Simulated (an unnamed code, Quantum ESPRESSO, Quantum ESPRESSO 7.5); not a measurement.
**Charging Hf(0001), 4 layers, one monolayer of H on top sites**

Wanted: the capacitance of Hf(0001), 4 layers, one monolayer of H on top sites by the effective screening medium.

Method: plane-wave DFT, PBE, GBRV ultrasoft pseudopotentials (geometry by the unnamed code with PAW datasets; geometry under PBE), in Quantum ESPRESSO 7.5.

**1. The starting structure**

The cell holds 5 atoms: 4 Hf and 1 H. Its edges and angles: a = 3.200 Å, b = 3.200 Å, c = 25.594 Å, α = 90.0°, β = 90.0°, γ = 60.0°. It derives from Hf. Vacuum lies along c.

As a file:

```cif
data_structure
_symmetry_space_group_name_H-M 'P 1'
_symmetry_Int_Tables_number 1
_cell_length_a 3.2000
_cell_length_b 3.2000
_cell_length_c 25.5936
_cell_angle_alpha 90.000
_cell_angle_beta 90.000
_cell_angle_gamma 60.000
_cell_volume 226.97
loop_
_atom_site_label
_atom_site_type_symbol
_atom_site_fract_x
_atom_site_fract_y
_atom_site_fract_z
_atom_site_occupancy
Hf1 Hf 0.66667 0.66667 0.30476 1
Hf2 Hf 0.00000 0.00000 0.40366 1
Hf3 Hf 0.66667 0.66667 0.50256 1
Hf4 Hf 0.00000 0.00000 0.60146 1
H5 H 0.00000 0.00000 0.68195 1
```

**2. Geometry from the unnamed code**

A relaxation in the unnamed code fixes the structure of this slab for the runs on it.

input.yaml reads:

```yaml
crystal:
  lattice:
    - [3.2, 0.0, 0.0]
    - [1.6, 2.7712812921, 0.0]
    - [0.0, 0.0, 25.5936]
  atoms:
    - { symbol: Hf, position: [0.6666666667, 0.6666666667, 0.3047636909] }
    - { symbol: Hf, position: [0.0, 0.0, 0.4036634159] }
    - { symbol: Hf, position: [0.6666666667, 0.6666666667, 0.5025631408] }
    - { symbol: Hf, position: [0.0, 0.0, 0.6014628657] }
    - { symbol: H, position: [0.0, 0.0, 0.6819517379] }
kpoints:
  mp_grid: { grid: [12, 12, 1] }
hamiltonian:
  xc: pbe
scf:
  occupations: { method: fermi_dirac, width: 0.1 }
  convergence: { dr2_threshold: 1.0e-08 }
efield:
  axis: 3
  dipole_correction: true
  ramp_position: 0.97
  ramp_width: 0.04
relax:
  f_tol: 0.01
  constraints: [{ sites: [0, 1] }]
output:
  write_potential: true
  write_density: true
  volumetric_format: npy
```

The run is started by

```
$ dft run input.yaml --threads 4 --pin off --max-ram 8192MiB --backend cpu --events-out ev --progress --plain --runs-dir out
```

Numbers of over 12 decimals in the logs are rounded to 6 here.

Log:

```text
Engine: dft, x86_64-unknown-linux-gnu
Pseudopotentials: kind: paw
Pseudopotential: Hf, paw, valence charge 26, recommended cutoff 420 eV (normal), Hf.paw
Pseudopotential: H, paw, valence charge 1, recommended cutoff 420 eV (normal), H.paw
Functional definition: PBE
  parameter kappa = 0.804
  parameter beta = 0.066725
  exchange = pbe_x(kappa = kappa, mu = beta*pi^2/3)
  correlation = pbe_c(beta = beta)
Crystal: 5 atoms, lattice volume = 226.967 Å³
Basis set: ecut = 420 eV, 4501 PW (Γ), exchange–correlation on 48×48×360 points (8 copies of the dense FFT grid, shifted against one another)
Bands: 63, of which v1, the nominal top of the filled ones, is band 53 counted from 1 (52 counted from 0)
Symmetry: 6 space group operations
Space group: P3m1 (ITA 156), of the structure as read, at distance tolerance 6.1e-5 Å
k-points: 19 of 144 (time reversal used)
Non-local potential: Hf, projectors of the file, l = 0: 3, l = 1: 2, l = 2: 2, l = 3: 3
Non-local potential: H, projectors of the file, l = 0: 2, l = 1: 1
PAW form: soft (Blöchl's): semilocal exchange-correlation on the pseudo side does not see the compensation charge
PAW one-centre angular grid: Hf, 590 points (default); XC on 64 Gauss nodes
PAW one-centre angular grid: H, 110 points (default); XC on 64 Gauss nodes
Initial density: superposition of atomic densities (neutral atoms: chi_scale 0, normalization atom), corrected by the library's trained network
Initial wavefunctions: pseudopotential atomic-orbital guess
Functional: x = pbe(κ = 0.804, μ = 0.219515), c = pbe(β = 0.066725)
SCF iter   1: F=—  HF=-62898.909943 eV  |F-HF|=—  |Δ(HF+E_count)|=         —  Δρ=7.77e-3  dr2=4.61e0  ethr=1.77e-3  p=-0.145 e·Å  D=-1.16e-1 V/Å  ΔV_dip=2.96 eV  dr2_dipole=1.80e0  V_vac-E_F(+/−)=7.33/4.36 eV  ⟨swp⟩=6.1  Hψ=3971  notcnv=0
efield: sawtooth ramp at fractional position 0.9700 (set: `efield.ramp_position`, or a place that a band, a saddle search or an elastic batch's reference lends), width 0.0400; the density the first Hamiltonian is built on has a dipole p = -0.145 e·Å; the dipole correction subtracts the counter field D = -1.16e-1 V/Å, which shifts the + side's vacuum level by +2.96 eV against the − side's; the planar-averaged density in the ramp window peaks in size at 5.5e-5 e/Å³
preconditioner: auto → LDOS  [metal: Δε(μ)=0.049 eV  Ē_g=16.829 eV  σ=0.100 eV  W_gap=0.12  n_scr=60 (ndim 8)  ℏωp=24.3 eV  f_vac=0.526  D(μ)=4.91/eV (n_scr^D=16)  β→1.0]
SCF iter   2: F=—  HF=-62898.830391 eV  |F-HF|=—  |Δ(HF+E_count)|=   7.96e-2  Δρ=5.53e-3  dr2=1.08e0  ethr=1.77e-3  p=-0.077 e·Å  D=-6.11e-2 V/Å  ΔV_dip=1.56 eV  dr2_dipole=5.57e-1  V_vac-E_F(+/−)=5.94/4.38 eV  ⟨swp⟩=2.3  Hψ=1530  notcnv=0
SCF iter   3: F=—  HF=-62898.794783 eV  |F-HF|=—  |Δ(HF+E_count)|=   3.56e-2  Δρ=1.12e-3  dr2=2.47e-2  ethr=1.03e-3  p=-0.104 e·Å  D=-8.26e-2 V/Å  ΔV_dip=2.11 eV  dr2_dipole=5.24e-3  V_vac-E_F(+/−)=6.47/4.36 eV  ⟨swp⟩=2.1  Hψ=1447  notcnv=0
SCF iter   4: F=—  HF=-62898.793340 eV  |F-HF|=—  |Δ(HF+E_count)|=   1.44e-3  Δρ=5.93e-4  dr2=1.13e-3  ethr=2.36e-5  p=-0.104 e·Å  D=-8.27e-2 V/Å  ΔV_dip=2.12 eV  dr2_dipole=4.26e-5  V_vac-E_F(+/−)=6.47/4.35 eV  ⟨swp⟩=2.2  Hψ=1786  notcnv=0
SCF iter   5: F=—  HF=-62898.793047 eV  |F-HF|=—  |Δ(HF+E_count)|=   2.93e-4  Δρ=1.63e-4  dr2=2.43e-4  ethr=1.08e-6  p=-0.104 e·Å  D=-8.28e-2 V/Å  ΔV_dip=2.12 eV  dr2_dipole=1.18e-4  V_vac-E_F(+/−)=6.47/4.35 eV  ⟨swp⟩=2.2  Hψ=2195  notcnv=0
SCF iter   6: F=—  HF=-62898.793041 eV  |F-HF|=—  |Δ(HF+E_count)|=   6.59e-6  Δρ=7.04e-5  dr2=2.01e-5  ethr=2.31e-7  p=-0.104 e·Å  D=-8.29e-2 V/Å  ΔV_dip=2.12 eV  dr2_dipole=4.23e-7  V_vac-E_F(+/−)=6.47/4.35 eV  ⟨swp⟩=2.2  Hψ=2170  notcnv=0
SCF iter   7: F=—  HF=-62898.793050 eV  |F-HF|=—  |Δ(HF+E_count)|=   9.50e-6  Δρ=3.43e-5  dr2=2.54e-6  ethr=1.92e-8  p=-0.104 e·Å  D=-8.29e-2 V/Å  ΔV_dip=2.12 eV  dr2_dipole=3.60e-10  V_vac-E_F(+/−)=6.47/4.35 eV  ⟨swp⟩=2.8  Hψ=2246  notcnv=0
SCF iter   8: F=—  HF=-62898.792926 eV  |F-HF|=—  |Δ(HF+E_count)|=   1.24e-4  Δρ=1.07e-5  dr2=3.31e-7  ethr=2.42e-9  p=-0.104 e·Å  D=-8.29e-2 V/Å  ΔV_dip=2.12 eV  dr2_dipole=2.14e-8  V_vac-E_F(+/−)=6.47/4.35 eV  ⟨swp⟩=2.3  Hψ=2021  notcnv=0
SCF iter   9: F=—  HF=-62898.792927 eV  |F-HF|=—  |Δ(HF+E_count)|=   8.71e-7  Δρ=4.24e-6  dr2=6.17e-8  ethr=3.15e-10  p=-0.104 e·Å  D=-8.29e-2 V/Å  ΔV_dip=2.12 eV  dr2_dipole=1.31e-10  V_vac-E_F(+/−)=6.47/4.34 eV  ⟨swp⟩=2.1  Hψ=2211  notcnv=0
SCF iter  10: F=-62898.792927 eV  HF=-62898.792927 eV  |F-HF|=1.61e-8  |Δ(HF+E_count)|=   9.13e-8  Δρ=1.35e-6  dr2=8.07e-9  ethr=9.52e-12  p=-0.104 e·Å  D=-8.29e-2 V/Å  ΔV_dip=2.12 eV  dr2_dipole=1.87e-9  V_vac-E_F(+/−)=6.47/4.34 eV  ⟨swp⟩=8.8  Hψ=10737  notcnv=0
SCF 1 converged in 10 iterations: F = -62898.792927 eV  dr2 = 8.07e-9
  greatest PAW one-centre occupation: 0.999 electrons in one spin orbital (limit 2), on the Hf atom at site 0 (counted from 0), in its partial waves of l = 0
relax step   1: F+E_penalty+E_count = -62898.79292708 eV  Δ(F+E_penalty+E_count) = +0.000e0 eV  max|allowed force component| = 1.250e0 eV/Å  Δτ_max = 0.0000 Å  (10 SCF iters, accepted)
Initial density: handed on by an earlier stage of this run
Initial wavefunctions: those handed on with the density
iter 1 solved again at ethr=2.72e-3 eV; its pass at ethr=3.10e-3 eV (dr2=2.86e0 eV) is discarded
SCF iter   1: F=—  HF=-62898.895202 eV  |F-HF|=—  |Δ(HF+E_count)|=         —  Δρ=1.37e-2  dr2=2.88e0  ethr=2.72e-3  p=-0.104 e·Å  D=-8.29e-2 V/Å  ΔV_dip=2.12 eV  dr2_dipole=9.52e-1  V_vac-E_F(+/−)=6.50/4.38 eV  ⟨swp⟩=1.0  Hψ=4077  notcnv=0
efield: sawtooth ramp at fractional position 0.9700 (set: `efield.ramp_position`, or a place that a band, a saddle search or an elastic batch's reference lends), width 0.0400; the density the first Hamiltonian is built on has a dipole p = -0.104 e·Å; the dipole correction subtracts the counter field D = -8.29e-2 V/Å, which shifts the + side's vacuum level by +2.12 eV against the − side's; the planar-averaged density in the ramp window peaks in size at 1.2e-6 e/Å³
preconditioner: auto → LDOS  [metal: Δε(μ)=0.072 eV  Ē_g=16.795 eV  σ=0.100 eV  W_gap=0.18  n_scr=60 (ndim 8)  ℏωp=24.3 eV  f_vac=0.530  D(μ)=6.15/eV (n_scr^D=18)  β→1.0]
SCF iter   2: F=—  HF=-62898.778181 eV  |F-HF|=—  |Δ(HF+E_count)|=   1.17e-1  Δρ=2.92e-3  dr2=8.26e-2  ethr=2.72e-3  p=-0.090 e·Å  D=-7.18e-2 V/Å  ΔV_dip=1.84 eV  dr2_dipole=2.32e-2  V_vac-E_F(+/−)=6.18/4.35 eV  ⟨swp⟩=2.1  Hψ=1571  notcnv=0
[...]
SCF iter   3: F=—  HF=-62898.921777 eV  |F-HF|=—  |Δ(HF+E_count)|=   1.93e-4  Δρ=7.95e-4  dr2=2.59e-3  ethr=5.83e-6  p=-0.099 e·Å  D=-7.93e-2 V/Å  ΔV_dip=2.03 eV  dr2_dipole=2.70e-4  V_vac-E_F(+/−)=6.36/4.33 eV  ⟨swp⟩=3.0  Hψ=2380  notcnv=0
SCF iter   4: F=—  HF=-62898.921346 eV  |F-HF|=—  |Δ(HF+E_count)|=   4.31e-4  Δρ=2.78e-4  dr2=1.98e-4  ethr=2.47e-6  p=-0.101 e·Å  D=-8.03e-2 V/Å  ΔV_dip=2.06 eV  dr2_dipole=2.09e-5  V_vac-E_F(+/−)=6.39/4.33 eV  ⟨swp⟩=2.0  Hψ=2206  notcnv=0
SCF iter   5: F=—  HF=-62898.921261 eV  |F-HF|=—  |Δ(HF+E_count)|=   8.53e-5  Δρ=9.44e-5  dr2=7.24e-5  ethr=1.89e-7  p=-0.101 e·Å  D=-8.05e-2 V/Å  ΔV_dip=2.06 eV  dr2_dipole=2.13e-5  V_vac-E_F(+/−)=6.39/4.33 eV  ⟨swp⟩=2.9  Hψ=2434  notcnv=0
SCF iter   6: F=—  HF=-62898.921277 eV  |F-HF|=—  |Δ(HF+E_count)|=   1.62e-5  Δρ=3.35e-5  dr2=2.49e-6  ethr=6.90e-8  p=-0.101 e·Å  D=-8.06e-2 V/Å  ΔV_dip=2.06 eV  dr2_dipole=9.50e-9  V_vac-E_F(+/−)=6.40/4.33 eV  ⟨swp⟩=2.1  Hψ=1728  notcnv=0
SCF iter   7: F=—  HF=-62898.921140 eV  |F-HF|=—  |Δ(HF+E_count)|=   1.38e-4  Δρ=1.11e-5  dr2=5.02e-7  ethr=2.37e-9  p=-0.101 e·Å  D=-8.06e-2 V/Å  ΔV_dip=2.06 eV  dr2_dipole=6.02e-8  V_vac-E_F(+/−)=6.40/4.33 eV  ⟨swp⟩=2.5  Hψ=2056  notcnv=0
SCF iter   8: F=—  HF=-62898.921140 eV  |F-HF|=—  |Δ(HF+E_count)|=   5.82e-7  Δρ=4.64e-6  dr2=9.14e-8  ethr=4.78e-10  p=-0.101 e·Å  D=-8.06e-2 V/Å  ΔV_dip=2.06 eV  dr2_dipole=1.85e-8  V_vac-E_F(+/−)=6.40/4.33 eV  ⟨swp⟩=2.2  Hψ=1852  notcnv=0
SCF iter   9: F=-62898.921141 eV  HF=-62898.921141 eV  |F-HF|=2.50e-8  |Δ(HF+E_count)|=   1.24e-7  Δρ=1.53e-6  dr2=5.53e-9  ethr=9.52e-12  p=-0.101 e·Å  D=-8.06e-2 V/Å  ΔV_dip=2.06 eV  dr2_dipole=8.39e-11  V_vac-E_F(+/−)=6.40/4.33 eV  ⟨swp⟩=8.6  Hψ=10484  notcnv=0
SCF 3 converged in 9 iterations: F = -62898.921141 eV  dr2 = 5.53e-9
relax step   3: F+E_penalty+E_count = -62898.92114053 eV  Δ(F+E_penalty+E_count) = -1.282e-1 eV  max|allowed force component| = 8.683e-2 eV/Å  Δτ_max = 0.0949 Å  (9 SCF iters, accepted)
[...]
relax step   4: F+E_penalty+E_count = -62898.92212624 eV  Δ(F+E_penalty+E_count) = -9.857e-4 eV  max|allowed force component| = 1.719e-2 eV/Å  Δτ_max = 0.0178 Å  (8 SCF iters, accepted)
SCF iter   1: F=—  HF=-62898.922298 eV  |F-HF|=—  |Δ(HF+E_count)|=         —  Δρ=1.29e-4  dr2=1.70e-4  ethr=3.29e-6  p=-0.100 e·Å  D=-7.99e-2 V/Å  ΔV_dip=2.05 eV  dr2_dipole=6.23e-5  V_vac-E_F(+/−)=6.38/4.34 eV  ⟨swp⟩=2.0  Hψ=1635  notcnv=0
efield: sawtooth ramp at fractional position 0.9700 (set: `efield.ramp_position`, or a place that a band, a saddle search or an elastic batch's reference lends), width 0.0400; the density the first Hamiltonian is built on has a dipole p = -0.100 e·Å; the dipole correction subtracts the counter field D = -7.99e-2 V/Å, which shifts the + side's vacuum level by +2.05 eV against the − side's; the planar-averaged density in the ramp window peaks in size at 1.6e-6 e/Å³
preconditioner: auto → LDOS  [metal: Δε(μ)=0.028 eV  Ē_g=16.801 eV  σ=0.100 eV  W_gap=0.07  n_scr=60 (ndim 8)  ℏωp=24.3 eV  f_vac=0.532  D(μ)=5.81/eV (n_scr^D=16)  β→1.0]
SCF iter   2: F=—  HF=-62898.922281 eV  |F-HF|=—  |Δ(HF+E_count)|=   1.70e-5  Δρ=4.71e-5  dr2=1.76e-5  ethr=1.62e-7  p=-0.100 e·Å  D=-7.98e-2 V/Å  ΔV_dip=2.04 eV  dr2_dipole=6.09e-6  V_vac-E_F(+/−)=6.38/4.34 eV  ⟨swp⟩=2.0  Hψ=1516  notcnv=0
SCF iter   3: F=—  HF=-62898.922283 eV  |F-HF|=—  |Δ(HF+E_count)|=   1.81e-6  Δρ=1.82e-5  dr2=8.32e-7  ethr=1.68e-8  p=-0.100 e·Å  D=-7.98e-2 V/Å  ΔV_dip=2.04 eV  dr2_dipole=2.18e-8  V_vac-E_F(+/−)=6.38/4.34 eV  ⟨swp⟩=2.1  Hψ=2130  notcnv=0
SCF iter   4: F=—  HF=-62898.922147 eV  |F-HF|=—  |Δ(HF+E_count)|=   1.36e-4  Δρ=4.88e-6  dr2=2.45e-7  ethr=7.93e-10  p=-0.100 e·Å  D=-7.98e-2 V/Å  ΔV_dip=2.04 eV  dr2_dipole=9.61e-8  V_vac-E_F(+/−)=6.38/4.34 eV  ⟨swp⟩=2.9  Hψ=2410  notcnv=0
SCF iter   5: F=—  HF=-62898.922147 eV  |F-HF|=—  |Δ(HF+E_count)|=   1.10e-7  Δρ=2.55e-6  dr2=2.75e-8  ethr=2.33e-10  p=-0.100 e·Å  D=-7.98e-2 V/Å  ΔV_dip=2.04 eV  dr2_dipole=5.51e-9  V_vac-E_F(+/−)=6.38/4.34 eV  ⟨swp⟩=2.0  Hψ=1662  notcnv=0
SCF iter   6: F=-62898.922147 eV  HF=-62898.922147 eV  |F-HF|=8.61e-9  |Δ(HF+E_count)|=   2.78e-8  Δρ=6.78e-7  dr2=9.92e-9  ethr=9.52e-12  p=-0.100 e·Å  D=-7.98e-2 V/Å  ΔV_dip=2.04 eV  dr2_dipole=4.77e-9  V_vac-E_F(+/−)=6.38/4.34 eV  ⟨swp⟩=10.8  Hψ=9582  notcnv=0
SCF 5 converged in 6 iterations: F = -62898.922147 eV  dr2 = 9.92e-9
relax step   5: F+E_penalty+E_count = -62898.92214715 eV  Δ(F+E_penalty+E_count) = -2.091e-5 eV  max|allowed force component| = 4.066e-4 eV/Å  Δτ_max = 0.0034 Å  (6 SCF iters, accepted)
NSCF: frozen V_eff on 19 k-points
the band table was solved once a step of the walk had ended and its energy, with any forces and stress, was formed, with the checks that follow a solve (5270 applications of the Hamiltonian). They found nothing against the state; the energy, forces and stress were not computed again (output.eigenvalues in the input reference)
WARN: The output density's exchange-correlation potential varies sharply where the density is thin. Do not read a vacuum level from v_tot or v_xc, or from such a field of the output density. On a cell that repeats whose density bears no net charge and no dipole along the vacuum's axis use v_es (v_loc + v_h of the components); under efield.dipole_correction with no amplitude use v_es + v_field, which holds any externa [...]
SCF converged after 6 iterations
Free energy (F): -62898.922147 eV
Harris-Foulkes:  -62898.922147 eV  (|F-HF|=8.61e-9)
Internal energy: -62898.733161 eV  (E = F + TS)
E sigma→0 (E₀):  -62898.827654 eV
Entropy (-TS):   -0.188987 eV (-37.797 meV/atom)
Fermi energy:    4.749064 eV
Dipole field:    D = -0.079725 V/Å  (p = -0.099998 e·Å, saw-weighted, corrected)
Work function:   Φ+ = 6.3794 eV   Φ− = 4.3390 eV
Levels:          The Fermi level and band energies are counted from a zero that moves with the ramp; work functions are not
--- Per-component energies (eV) ---
  E_band       = -1432.669850
  E_kinetic    = 1705.612826
  E_local      = -196166.103179  (includes V_loc(G=0)·N_el)
  E_nonlocal   = -4976.341568
  E_hartree    = 96697.419361
  E_xc         = -1206.339918
  E_vxc        = -1072.110152  (∫ρ·V_xc dr)
  E_paw        = -27710.825868  (= ΣΔE_a)
  E_vpaw       = 5688.693262  (= ΣTr[D̂ρ^β])
  E_aug_tail   = -0.001129  (compensation charges beyond the density's cutoff)
  E_efield     = 0.003986  (sawtooth field / dipole correction)
  E_vefield    = -7.248510  (∫n·V_field dr)
  E_ewald      = 68757.842329
  E_smearing   = -0.188987  (= −TS)
  E_closure    = 0.000000  (closes the sum)
  Σ components = -62898.922147   (vs F -62898.922147, Δ=0.00e0)
--- Forces (eV/Å), atoms counted from 1 ---
  atom   1  Hf     0.00000000     0.00000000     0.50594006
  atom   2  Hf    -0.00000000    -0.00000000    -0.50507875
  atom   3  Hf    -0.00000000     0.00000000    -0.00024481
  atom   4  Hf     0.00000000    -0.00000000    -0.00021091
  atom   5  H      0.00000000     0.00000000    -0.00040665
  max |Σ_I F_I| component: 1.06e-6 eV/Å
--- Band table (eV; the first three rows and the last of 19) ---
  k-point 0: bands = [... 49 lower, 4.6860, 5.1259, 5.1867, 5.8722, 5.9143, 5.9143, 5.9374, 5.9374, ... 6 higher]
  k-point 1: bands = [... 49 lower, 4.6164, 4.9604, 5.0631, 5.5430, 5.7055, 5.9130, 6.0693, 6.1152, ... 6 higher]
  k-point 2: bands = [... 49 lower, 4.2878, 4.4894, 4.9152, 5.0017, 5.2313, 5.6839, 6.0222, 6.3399, ... 6 higher]
  k-point 18: bands = [... 49 lower, 3.4159, 3.7400, 4.6243, 4.7099, 4.8621, 4.9299, 5.1101, 5.2028, ... 6 higher]
--- Relaxed structure (5 steps of the walk, 4 accepted, 0 SCFs on fresh bases) ---
  F+E_penalty+E_count = -62898.92214715 eV   max|allowed force component| = 4.066e-4 eV/Å
  atoms:
    - { symbol: Hf, position: [0.666667, 0.666667, 0.3047636909] }
    - { symbol: Hf, position: [0, 0, 0.403663] }
    - { symbol: Hf, position: [0.666667, 0.666667, 0.503132] }
    - { symbol: Hf, position: [0, 0, 0.604451] }
    - { symbol: H, position: [0, 0, 0.677415] }
```

Elapsed: 22 s, on 4 threads of Intel Xeon Platinum 8488C (Sapphire Rapids), shared host; peak memory 0.8 GiB; 80 s of CPU time.

The steps of the relaxation:

```tsv
step	energy less that of the first step (eV)	largest force component (eV/Å)
1	0.0000	1.2497
2	0.0178	1.9928
3	-0.1282	0.0868
4	-0.1292	0.0172
5	-0.1292	0.0004
```

Relaxation step 2 was tried and not accepted.

The atoms that moved most (Å):

```tsv
atom	dx	dy	dz	length
H5	0.000	0.000	-0.116	0.116
Hf4	0.000	0.000	0.076	0.076
Hf3	0.000	0.000	0.015	0.015
```

Final coordinates:

```xyz
5
Lattice="3.2000 0.0000 0.0000 1.6000 2.7713 0.0000 0.0000 0.0000 25.5936" Properties=species:S:1:pos:R:3
Hf    3.2000    1.8475    7.8000
Hf    0.0000    0.0000   10.3312
Hf    3.2000    1.8475   12.8770
Hf    0.0000    0.0000   15.4701
H     0.0000    0.0000   17.3375
```

The relaxation lowers the energy by 26 meV an atom. Held were the atoms numbered 1 and 2; the forces quoted are those on the free ones.

Read from the output:

* free energy: -62898.9221 eV
* energy at zero smearing: -62898.8277 eV
* smearing term TS: 0.1890 eV
* Fermi energy: 4.749 eV
* symmetry operations: 6
* work function of the upper face: 6.379 eV
* work function of the lower face: 4.339 eV
* dipole along the normal: -0.10000 e·Å

(Continued in part 2 of 6.)

[Logs are printed without paths, hosts, clocks, repeated set-up lines and the standing remarks that a program may print on its own settings, such as how far it seeks lower states.]

[Hosts, paths, dates, database ids (printed as entryN), source tags and the programs' standing remarks are cut or masked in the printed files.]

[Maps of the electrostatic potential energy from the unnamed code leave out the sawtooth potential of an applied field or a dipole correction, so their vacuum need not be flat; planar profiles and work functions include it.]
